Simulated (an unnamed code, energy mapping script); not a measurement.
## Spin model of TiBr2 in the CdI2 structure from collinear orders

How strongly do the moments of TiBr2 in the CdI2 structure couple under HSE06? The plan is to run several orders and fit a Heisenberg model.

Calculated with the unnamed code; HSE06; plane waves, collinear spin, no spin–orbit coupling.

**1. Starting point**

It takes space group P-3m1 (No. 164, trigonal). Conventional cell: a = 3.921 Å, b = 3.921 Å, c = 6.149 Å, α = 90.00°, β = 90.00°, γ = 120.00°. Nearest to Ti lie 6 Br at 2.72 Å. Br has 3 Ti at 2.72 Å nearest. CdI2 prototype, lattice guessed from radii. Farther neighbours and most contacts between anions are not listed.

As a file:

```cif
data_structure
_symmetry_space_group_name_H-M 'P-3m1'
_symmetry_Int_Tables_number 164
_cell_length_a 3.9210
_cell_length_b 3.9210
_cell_length_c 6.1485
_cell_angle_alpha 90.000
_cell_angle_beta 90.000
_cell_angle_gamma 120.000
_cell_volume 81.86
loop_
_atom_site_label
_atom_site_type_symbol
_atom_site_symmetry_multiplicity
_atom_site_Wyckoff_symbol
_atom_site_fract_x
_atom_site_fract_y
_atom_site_fract_z
_atom_site_occupancy
Ti1 Ti 1 a 0.00000 0.00000 0.00000 1
Br1 Br 2 d 0.33333 0.66667 0.24615 1
```

This cell was built for the study (CdI2 prototype, lattice guessed from radii), not taken from an experiment; the compound need not form in this structure.

The cell was relaxed beforehand in the unnamed code under PBE with U = 2.4 eV on Ti d, ortho-atomic projectors, D3(BJ) dispersion, from parallel moments.

A hybrid functional removes part of the self-interaction of all shells with no element-specific parameter, at many times the cost.

**2. Order 1: parallel, cell A of 6 atoms**

The parallel order is the zero of energy for this cell and mesh.

Input file input.yaml:

```yaml
crystal:
  lattice:
    - [-3.920974148, 0.0, 0.0]
    - [0.0, 0.0, -6.148506263]
    - [0.0, -6.79132644, 0.0]
  atoms:
    - { symbol: Ti, position: [0.5, 0.0, 0.5], spin: 1.0 }
    - { symbol: Ti, position: [0.0, 0.0, 0.0], spin: 1.0 }
    - { symbol: Br, position: [0.500000001, 0.753848552, 0.166666666] }
    - { symbol: Br, position: [0.0, 0.753848552, 0.666666666] }
    - { symbol: Br, position: [0.0, 0.246151448, 0.333333334] }
    - { symbol: Br, position: [0.499999999, 0.246151448, 0.833333334] }
magnetization:
  spin_polarized: true
kpoints:
  mp_grid: { grid: [6, 4, 4] }
hamiltonian:
  xc: hse06
scf:
  occupations: { method: fermi_dirac, width: 0.05 }
output:
  eigenvalues: true
```

Run with:

```sh
$ dft run input.yaml --threads 4 --pin off --max-ram 8192MiB --backend cpu --events-out ev --progress --plain --runs-dir out
```

Numbers of over 12 decimals in the logs are rounded to 6 here.

Output:

```text
Engine: dft, aarch64-unknown-linux-gnu
Pseudopotentials: kind: paw
Pseudopotential: Ti, paw, valence charge 12, recommended cutoff 420 eV (normal), Ti.paw
Pseudopotential: Br, paw, valence charge 7, recommended cutoff 420 eV (normal), Br.paw
Functional definition: HSE06
  parameter a = 0.25
  parameter omega = 0.11/bohr
  exchange = pbe_x - a*pbe_x_sr(omega) + a*exact_x_sr(omega)
  correlation = pbe_c
Crystal: 6 atoms, lattice volume = 163.726 Å³
Basis set: ecut = 420 eV, 3215 PW (Γ)
Bands: 33, of which v1, the nominal top of the filled ones, is band 26 counted from 1 (25 counted from 0)
Symmetry: 8 space group operations
Space group: P-3m1 (ITA 164), of the structure as read, at distance tolerance 5.5e-5 Å
Magnetic group: BNS 164.85 (UNI 1315), of the structure as read, at distance tolerance 5.5e-5 Å
k-points: 40 of 96
Non-local potential: Ti, projectors of the file, l = 0: 3, l = 1: 2, l = 2: 3, l = 3: 1
Non-local potential: Br, projectors of the file, l = 0: 2, l = 1: 2, l = 2: 2
PAW form: soft (Blöchl's): semilocal exchange-correlation on the pseudo side does not see the compensation charge
PAW frozen core: Ti, regenerated for the run's functional, and the local potential with it (the file was generated under x = pbe(κ = 0.804, μ = 0.219515), c = pbe(β = 0.066725))
PAW frozen core: Br, regenerated for the run's functional, and the local potential with it (the file was generated under x = pbe(κ = 0.804, μ = 0.219515), c = pbe(β = 0.066725))
PAW one-centre angular grid: Ti, 590 points (default); XC on 64 Gauss nodes
PAW one-centre angular grid: Br, 110 points (default); XC on 64 Gauss nodes
Initial density: superposition of atomic densities (chi_scale 0.1, normalization cell, long waves kept (reshape's long-wave potential 0.09 eV rms))
Starting moments: Σ|m| = 2 μB on 2 of 6 sites
Initial wavefunctions: pseudopotential atomic-orbital guess
Functional: x = pbe(κ = 0.804, μ = 0.219515), c = pbe(β = 0.066725), warm-up for x = pbe(κ = 0.804, μ = 0.219515) + 0.25 (exact − pbe) at short range (hse, ω = 0.207870 Å⁻¹), c = pbe(β = 0.066725); HSE06 as pw.x's `hse` composes it (authors' and Libxc's form: `xc: wpbeh`)
SCF iter   1: F=—  HF=-16148.768150 eV  |F-HF|=—  |Δ(HF+E_count)|=         —  Δρ=1.23e-1 (↑1.23e-1 ↓6.33e-2)  dr2=1.22e2  dr2_m=1.69e0  M=4.027 μB ∫|m|=4.484 μB  β_m=1.00  ethr=1.00e-1  ⟨swp⟩=3.0  Hψ=7140  notcnv=0
preconditioner: auto → Kerker (q_TF=auto, 2.254 Å⁻¹)  [metal: Δε(μ)=0.005 eV  Ē_g=5.265 eV  σ=0.050 eV  W_gap=0.02  n_scr=38 (ndim 8)  ℏωp=17.4 eV  f_vac=0.015  D(μ)=9.93/eV (n_scr^D=92)]
spin=Collinear: Kerker preconditioning applied to the charge; magnetization (m = ρ↑ − ρ↓) channel mixes plain (no charge-response kernel on spin).
iter 2 solved again at ethr=8.87e-3 eV; its pass at ethr=1.00e-1 eV (dr2=4.61e0 eV) is discarded
SCF iter   2: F=—  HF=-16138.871173 eV  |F-HF|=—  |Δ(HF+E_count)|=    9.90e0  Δρ=2.34e-2 (↑2.34e-2 ↓1.22e-2)  dr2=4.04e0  dr2_m=1.21e-1  M=3.999 μB ∫|m|=4.121 μB  β_m=1.00  ethr=8.87e-3  ⟨swp⟩=3.7  Hψ=12062  notcnv=0
eigensolver tolerance schedule: the retry pair's looser diagonalisation over-reported the residual by 0.14 of it (diagonalisation noise at 0.16 of the residual, at the tolerance the schedule requests for it); recorded, not acted on — ethr = c·dr2/N_el stays at c = 1.0e-1
SCF iter   3: F=—  HF=-16138.761946 eV  |F-HF|=—  |Δ(HF+E_count)|=   1.09e-1  Δρ=1.38e-2 (↑1.38e-2 ↓1.04e-2)  dr2=2.61e0  dr2_m=1.15e-2  M=4.000 μB ∫|m|=4.169 μB  β_m=1.00  ethr=7.77e-3  ⟨swp⟩=2.0  Hψ=5283  notcnv=0
SCF iter   4: F=—  HF=-16138.283374 eV  |F-HF|=—  |Δ(HF+E_count)|=   4.79e-1  Δρ=7.89e-3 (↑7.89e-3 ↓4.95e-3)  dr2=3.06e-1  dr2_m=7.98e-3  M=4.000 μB ∫|m|=4.178 μB  β_m=1.00  ethr=5.02e-3  ⟨swp⟩=3.4  Hψ=7472  notcnv=0
SCF iter   5: F=—  HF=-16138.241528 eV  |F-HF|=—  |Δ(HF+E_count)|=   4.18e-2  Δρ=3.42e-3 (↑3.42e-3 ↓3.01e-3)  dr2=1.43e-1  dr2_m=1.11e-3  M=4.000 μB ∫|m|=4.174 μB  β_m=0.30  ethr=5.88e-4  ⟨swp⟩=5.7  Hψ=7123  notcnv=0  defer=9
Mixer restart at iter 5: flushing history
spin-set hold released at iteration 5 (site moments contracting): the magnetisation degrees of freedom join the quasi-Newton model from the next iteration; the mixer history was flushed
SCF iter   6: F=—  HF=-16138.245794 eV  |F-HF|=—  |Δ(HF+E_count)|=   4.27e-3  Δρ=2.57e-3 (↑2.57e-3 ↓2.40e-3)  dr2=1.09e-1  dr2_m=6.67e-4  M=4.000 μB ∫|m|=4.177 μB  β_m=0.65  ethr=2.75e-4  ⟨swp⟩=2.3  Hψ=5306  notcnv=0  defer=9
SCF iter   7: F=—  HF=-16138.256295 eV  |F-HF|=—  |Δ(HF+E_count)|=   1.05e-2  Δρ=1.13e-3 (↑1.13e-3 ↓8.66e-4)  dr2=3.25e-2  dr2_m=1.82e-4  M=4.000 μB ∫|m|=4.184 μB  β_m=0.82  ethr=2.09e-4  ⟨swp⟩=2.7  Hψ=5368  notcnv=0  defer=5
SCF iter   8: F=—  HF=-16138.259488 eV  |F-HF|=—  |Δ(HF+E_count)|=   3.19e-3  Δρ=5.83e-4 (↑5.83e-4 ↓3.67e-4)  dr2=1.94e-3  dr2_m=6.26e-5  M=4.000 μB ∫|m|=4.180 μB  β_m=0.85  ethr=6.25e-5  ⟨swp⟩=4.4  Hψ=6817  notcnv=0  defer=10
[...]
SCF 1 converged in 16 iterations: F = -16138.260431 eV  dr2 = 2.59e-10
  greatest PAW one-centre occupation: 0.999 electrons in one spin orbital (limit 2), on the Ti atom at site 1 (counted from 0), in its partial waves of l = 0
Initial density: handed on by an earlier stage of this run
[...]
Exchange kernel: α = 0.2500, screened, ω = 0.2079 Å⁻¹, Wigner–Seitz truncation, v(0) = 1046.8199 eV·Å³, q-mesh 6×4×4, nearest image of the exchange supercell L = 23.53 Å, pair-density grid 24×30×32, without the augmentation charges, whose exchange is taken in its separable form by FFT convolution over the k-point mesh (sized by the pseudopotential files, 27×45×48 at the most), smooth part of the exact exchange by density-matrix convolution
Frozen-core exchange: fock
[...]
preconditioner: auto → none  [insulator: Δε(μ)=2.416 eV  Ē_g=10.682 eV  σ=0.050 eV  W_gap=1.00  n_scr=38 (ndim 8)  ℏωp=17.4 eV  f_vac=0.039  D(μ)=0.00/eV (n_scr^D=0)]
[...]
SCF iter   5: F=—  HF=-16146.741583 eV  |F-HF|=—  |Δ(HF+E_count)|=   2.62e-6  Δρ=9.72e-6 (↑9.72e-6 ↓3.23e-6)  dr2=6.86e-7  dr2_m=4.96e-8  M=4.000 μB ∫|m|=4.140 μB  β_m=0.29  ethr=5.73e-11  ⟨swp⟩=6.0  Hψ=9983  notcnv=0  defer=13
SCF iter   6: F=—  HF=-16146.741589 eV  |F-HF|=—  |Δ(HF+E_count)|=   6.91e-6  Δρ=9.89e-6 (↑9.89e-6 ↓4.45e-6)  dr2=3.76e-7  dr2_m=5.13e-8  M=4.000 μB ∫|m|=4.140 μB  β_m=0.79  ethr=5.73e-11  ⟨swp⟩=6.6  Hψ=10801  notcnv=0  defer=12
SCF iter   7: F=—  HF=-16146.741595 eV  |F-HF|=—  |Δ(HF+E_count)|=   5.41e-6  Δρ=9.69e-6 (↑9.69e-6 ↓1.69e-6)  dr2=1.97e-7  dr2_m=4.50e-8  M=4.000 μB ∫|m|=4.140 μB  β_m=0.52  ethr=5.73e-11  ⟨swp⟩=6.7  Hψ=11021  notcnv=0  defer=12
SCF iter   8: F=—  HF=-16146.741598 eV  |F-HF|=—  |Δ(HF+E_count)|=   2.87e-6  Δρ=6.92e-6 (↑6.92e-6 ↓1.57e-6)  dr2=6.70e-8  dr2_m=2.52e-8  M=4.000 μB ∫|m|=4.140 μB  β_m=0.92  ethr=5.73e-11  ⟨swp⟩=6.8  Hψ=11172  notcnv=0  defer=12
SCF iter   9: F=-16146.741598 eV  HF=-16146.741598 eV  |F-HF|=7.60e-9  |Δ(HF+E_count)|=   6.66e-7  Δρ=2.75e-6 (↑2.75e-6 ↓1.18e-6)  dr2=1.89e-8  dr2_m=4.42e-9  M=4.000 μB ∫|m|=4.140 μB  ethr=3.57e-11  ⟨swp⟩=6.9  Hψ=11197  notcnv=0  defer=13
SCF 6 converged in 9 iterations: F = -16146.741598 eV  dr2 = 1.89e-8
hybrid outer 5: dexx = +4.922e-4 eV, tail = 4.40e-5 eV, magnetization grown 1.0187 times (not accepted), Δε = 7.76e-3 eV (about 4.98e-3 eV left of the loop's levels)
Exchange kernel: α = 0.2500, screened, ω = 0.2079 Å⁻¹, Wigner–Seitz truncation, v(0) = 1046.8199 eV·Å³, q-mesh 6×4×4, nearest image of the exchange supercell L = 23.53 Å, pair-density grid 24×30×32, without the augmentation charges, whose exchange is taken in its separable form by FFT convolution over the k-point mesh (sized by the pseudopotential files, 27×45×48 at the most), smooth part of the exact exchange by density-matrix convolution
Frozen-core exchange: fock
SCF iter   1: F=—  HF=-16146.741595 eV  |F-HF|=—  |Δ(HF+E_count)|=         —  Δρ=5.66e-6 (↑5.66e-6 ↓1.43e-6)  dr2=5.62e-8  dr2_m=1.54e-8  M=4.000 μB ∫|m|=4.140 μB  β_m=0.30  ethr=1.31e-8  ⟨swp⟩=7.3  Hψ=6596  notcnv=0
preconditioner: auto → none  [insulator: Δε(μ)=2.417 eV  Ē_g=10.681 eV  σ=0.050 eV  W_gap=1.00  n_scr=38 (ndim 8)  ℏωp=17.4 eV  f_vac=0.039  D(μ)=0.00/eV (n_scr^D=0)]
SCF iter   2: F=—  HF=-16146.741595 eV  |F-HF|=—  |Δ(HF+E_count)|=   1.01e-8  Δρ=4.58e-6 (↑4.58e-6 ↓1.03e-6)  dr2=3.26e-8  dr2_m=1.04e-8  M=4.000 μB ∫|m|=4.140 μB  β_m=0.65  ethr=5.47e-11  ⟨swp⟩=5.0  Hψ=5438  notcnv=0  defer=19
SCF iter   3: F=—  HF=-16146.741595 eV  |F-HF|=—  |Δ(HF+E_count)|=   2.97e-8  Δρ=2.51e-6 (↑2.51e-6 ↓5.38e-7)  dr2=1.97e-8  dr2_m=2.75e-9  M=4.000 μB ∫|m|=4.140 μB  β_m=0.79  ethr=2.19e-11  ⟨swp⟩=5.6  Hψ=7414  notcnv=0  defer=17
SCF iter   4: F=—  HF=-16146.741595 eV  |F-HF|=—  |Δ(HF+E_count)|=   3.12e-8  Δρ=2.21e-6 (↑2.21e-6 ↓5.02e-7)  dr2=1.61e-8  dr2_m=1.83e-9  M=4.000 μB ∫|m|=4.140 μB  β_m=0.89  ethr=1.65e-11  ⟨swp⟩=5.6  Hψ=7343  notcnv=0  defer=23
SCF iter   5: F=-16146.741595 eV  HF=-16146.741595 eV  |F-HF|=3.20e-9  |Δ(HF+E_count)|=   3.90e-8  Δρ=1.98e-6 (↑1.98e-6 ↓4.84e-7)  dr2=1.12e-8  dr2_m=1.39e-9  M=4.000 μB ∫|m|=4.140 μB  ethr=1.38e-11  ⟨swp⟩=5.6  Hψ=7574  notcnv=0  defer=15
SCF 7 converged in 5 iterations: F = -16146.741595 eV  dr2 = 1.12e-8
hybrid outer 6: dexx = +5.689e-7 eV, tail = 2.71e-7 eV, Δε = 6.30e-4 eV (about 1.84e-3 eV left of the loop's levels)
this state was not tested for a lower state beside it, because the functional holds exact exchange (a hybrid, or Hartree-Fock), whose exchange loop this test does not read (fock_operator); the stability check (scf.self_checks: high) cannot read this state: a pseudopotential is PAW: the check reads norm-conserving sets alone
hybrid SCF converged: 6 outer / 47 inner (+16 warm-up), last move |dexx| = 5.69e-7 eV, tail = 2.71e-7 eV
Magnetization: 4.0000 μB (28.0000 up, 24.0000 down)
Absolute magnetization: 4.1353 μB (∫|ρ↑−ρ↓|, with the PAW one-centre terms)
Spin contamination: 0.0108 ħ² per cell (⟨S²⟩ above its minimum at these occupations)
Per-site moments (μB) at R_I (Å): [(1.643475, 1.123277), (1.643475, 1.123277), (-0.00222414, 1.123277), (-0.00222414, 1.123277), (-0.00222414, 1.123277), (-0.00222414, 1.123277)]
Free energy (F): -16146.741596 eV
Frozen-core exchange: fock
Harris-Foulkes:  -16146.741596 eV  (|F-HF|=3.20e-9)
Internal energy: -16146.741596 eV  (E = F + TS)
E sigma→0 (E₀):  -16146.741596 eV
Fermi energy:    6.868271 eV
--- Per-component energies (eV) ---
  E_band       = -615.243881
  E_kinetic    = 1076.864698
  E_local      = -3760.803168  (includes V_loc(G=0)·N_el)
  E_nonlocal   = 306.081696
  E_hartree    = 1452.566056
  E_xc         = -988.918413
  E_vxc        = -525.470164  (∫ρ·V_xc dr)
  E_exx        = -135.491804  (= α·E_x^exact, valence–valence)
  E_paw        = -11222.279006  (= ΣΔE_a)
  E_vpaw       = -346.068803  (= ΣTr[D̂ρ^β])
  E_aug_tail   = 0.000268  (compensation charges beyond the density's cutoff)
  E_ewald      = -2872.965176
  E_core_change = -1.796747  (= ΣΔE_core)
  E_smearing   = -0.000000  (= −TS)
  E_closure    = -0.000000  (closes the sum)
  Σ components = -16146.741596   (vs F -16146.741596, Δ=-1.82e-12)
--- Band table (eV; the first three rows and the last of 80) ---
  k-point 0 ↑: bands = [... 22 lower, 2.6415, 2.9761, 4.7579, 4.7581, 4.8215, 5.6171, 8.0747, 8.3617, ... 3 higher]
  k-point 1 ↑: bands = [... 22 lower, 2.4403, 2.8808, 4.8241, 4.8369, 4.9309, 5.5176, 8.1864, 8.3555, ... 3 higher]
  k-point 2 ↑: bands = [... 22 lower, 2.5179, 2.5179, 4.8560, 4.8560, 5.2560, 5.2560, 8.2882, 8.2882, ... 3 higher]
  k-point 39 ↓: bands = [... 22 lower, 2.0386, 2.0386, 8.3618, 8.3618, 10.0623, 10.0623, 10.1201, 10.1201, ... 3 higher]
```

The job ended after 4.9 min (4 threads of Arm Neoverse V2, shared host; peak memory 6.1 GiB; 18 min of CPU time).

Spin moment in the sphere by atom:

```
atom  spin moment in the sphere (μB)
 Ti1                            1.64
 Ti2                            1.64
 Br3                            0.00
 Br4                            0.00
 Br5                            0.00
 Br6                            0.00
```

The run ends ferromagnetic.

**3. Order 2: compensated +−, cell A of 6 atoms**

This order reverses 4 of the 6 neighbours at 3.92 Å and 0 of the 2 neighbours at 6.15 Å, counted for an average magnetic atom.

Edit input.yaml of step 2 so:

```diff
@@ -7,3 +7,3 @@
     - { symbol: Ti, position: [0.5, 0.0, 0.5], spin: 1.0 }
-    - { symbol: Ti, position: [0.0, 0.0, 0.0], spin: 1.0 }
+    - { symbol: Ti, position: [0.0, 0.0, 0.0], spin: -1.0 }
     - { symbol: Br, position: [0.500000001, 0.753848552, 0.166666666] }
```

Output:

```text
[...]
Crystal: 6 atoms, lattice volume = 163.726 Å³
Basis set: ecut = 420 eV, 3215 PW (Γ)
Bands: 33, of which v1, the nominal top of the filled ones, is band 26 counted from 1 (25 counted from 0)
Symmetry: 4 space group operations
[...]
k-points: 40 of 96
[...]
Starting moments: Σ|m| = 2 μB on 2 of 6 sites
Starting magnetic order: antiferromagnet; a translation exchanges its spin sublattices: spin-degenerate at every k-point
[...]
the translation (0.5, 0, 0.5) carries every atom to within crystal.symmetry.tolerance of an atom of its element with the starting moment reversed, but both spin channels are solved: under a hybrid functional one channel is solved only on norm-conserving pseudopotentials (hamiltonian.pseudopotentials.kind)
SCF iter   1: F=—  HF=-16148.713387 eV  |F-HF|=—  |Δ(HF+E_count)|=         —  Δρ=9.74e-2 (↑9.74e-2 ↓9.74e-2)  dr2=1.25e2  dr2_m=1.31e0  M=0.000 μB ∫|m|=4.075 μB  β_m=1.00  ethr=1.00e-1  ⟨swp⟩=3.0  Hψ=7167  notcnv=0
[...]
SCF iter  22: F=-16138.278534 eV  HF=-16138.278534 eV  |F-HF|=2.55e-11  |Δ(HF+E_count)|=  1.18e-10  Δρ=1.46e-7 (↑1.46e-7 ↓1.09e-7)  dr2=1.20e-10  dr2_m=8.73e-12  M=0.000 μB ∫|m|=3.779 μB  ethr=3.10e-12  ⟨swp⟩=3.5  Hψ=5178  notcnv=0  defer=1
SCF 1 converged in 22 iterations: F = -16138.278534 eV  dr2 = 1.20e-10
[...]
Frozen-core exchange: fock
[...]
SCF 2 stopped early in 8 iterations: F = -16146.793504 eV  dr2 = 1.07e-4
[...]
hybrid outer 1: dexx = +4.824e-1 eV, tail = 1.70e-3 eV
[...]
Frozen-core exchange: fock
[...]
SCF 3 stopped early in 9 iterations: F = -16146.791480 eV  dr2 = 6.41e-7
[...]
Frozen-core exchange: fock
[...]
SCF 4 converged in 10 iterations: F = -16146.791498 eV  dr2 = 1.03e-8
[...]
Magnetization: 0.0000 μB (26.0000 up, 26.0000 down)
Absolute magnetization: 4.0389 μB (∫|ρ↑−ρ↓|, with the PAW one-centre terms)
[...]
Per-site moments (μB) at R_I (Å): [(1.614712, 1.123277), (-1.614712, 1.123277), (0.00155561, 1.123277), (-0.00156116, 1.123277), (-0.00156116, 1.123277), (0.00155561, 1.123277)]
Free energy (F): -16146.791497 eV
Frozen-core exchange: fock
[...]
Internal energy: -16146.791497 eV  (E = F + TS)
E sigma→0 (E₀):  -16146.791497 eV
Fermi energy:    6.705205 eV
[...]
--- Band table (eV; the first three rows and the last of 80) ---
  k-point 0 ↑: bands = [... 22 lower, 2.6618, 2.9624, 4.8442, 5.1422, 7.9743, 8.5765, 9.1370, 9.3455, ... 3 higher]
  k-point 1 ↑: bands = [... 22 lower, 2.4888, 2.8742, 4.8828, 5.1975, 8.0840, 8.5843, 9.3554, 9.3638, ... 3 higher]
  k-point 2 ↑: bands = [... 22 lower, 2.5004, 2.5560, 4.9084, 5.2489, 8.2106, 8.5242, 9.3880, 9.4169, ... 3 higher]
  k-point 39 ↓: bands = [... 22 lower, 2.0108, 2.0226, 4.9827, 5.2502, 8.1926, 9.1118, 9.5028, 9.6237, ... 3 higher]
```

The job ended after 3.6 min (4 threads; peak memory 6.1 GiB; 14 min of CPU time).

Spin moment in the sphere by atom:

```
atom  spin moment in the sphere (μB)
 Ti1                            1.61
 Ti2                           -1.61
 Br3                            0.00
 Br4                            0.00
 Br5                            0.00
 Br6                            0.00
```

The run ends antiferromagnetic, 24.95 meV a magnetic atom below the parallel order of its cell.

[end of part 1 of 2]

[Logs and program files are shortened in this print: banners, set-up blocks, solver, clock and traceback lines can be left out without a mark of their own.]

[Logs are printed without paths, hosts, clocks, repeated set-up lines and the standing remarks that a program may print on its own settings, such as how far it seeks lower states.]

[Hosts, paths, dates, database ids (printed as entryN), source tags and the programs' standing remarks are cut or masked in the printed files.]

[Where a cell is said to come from a database of computed structures, the database is the Materials Project.]
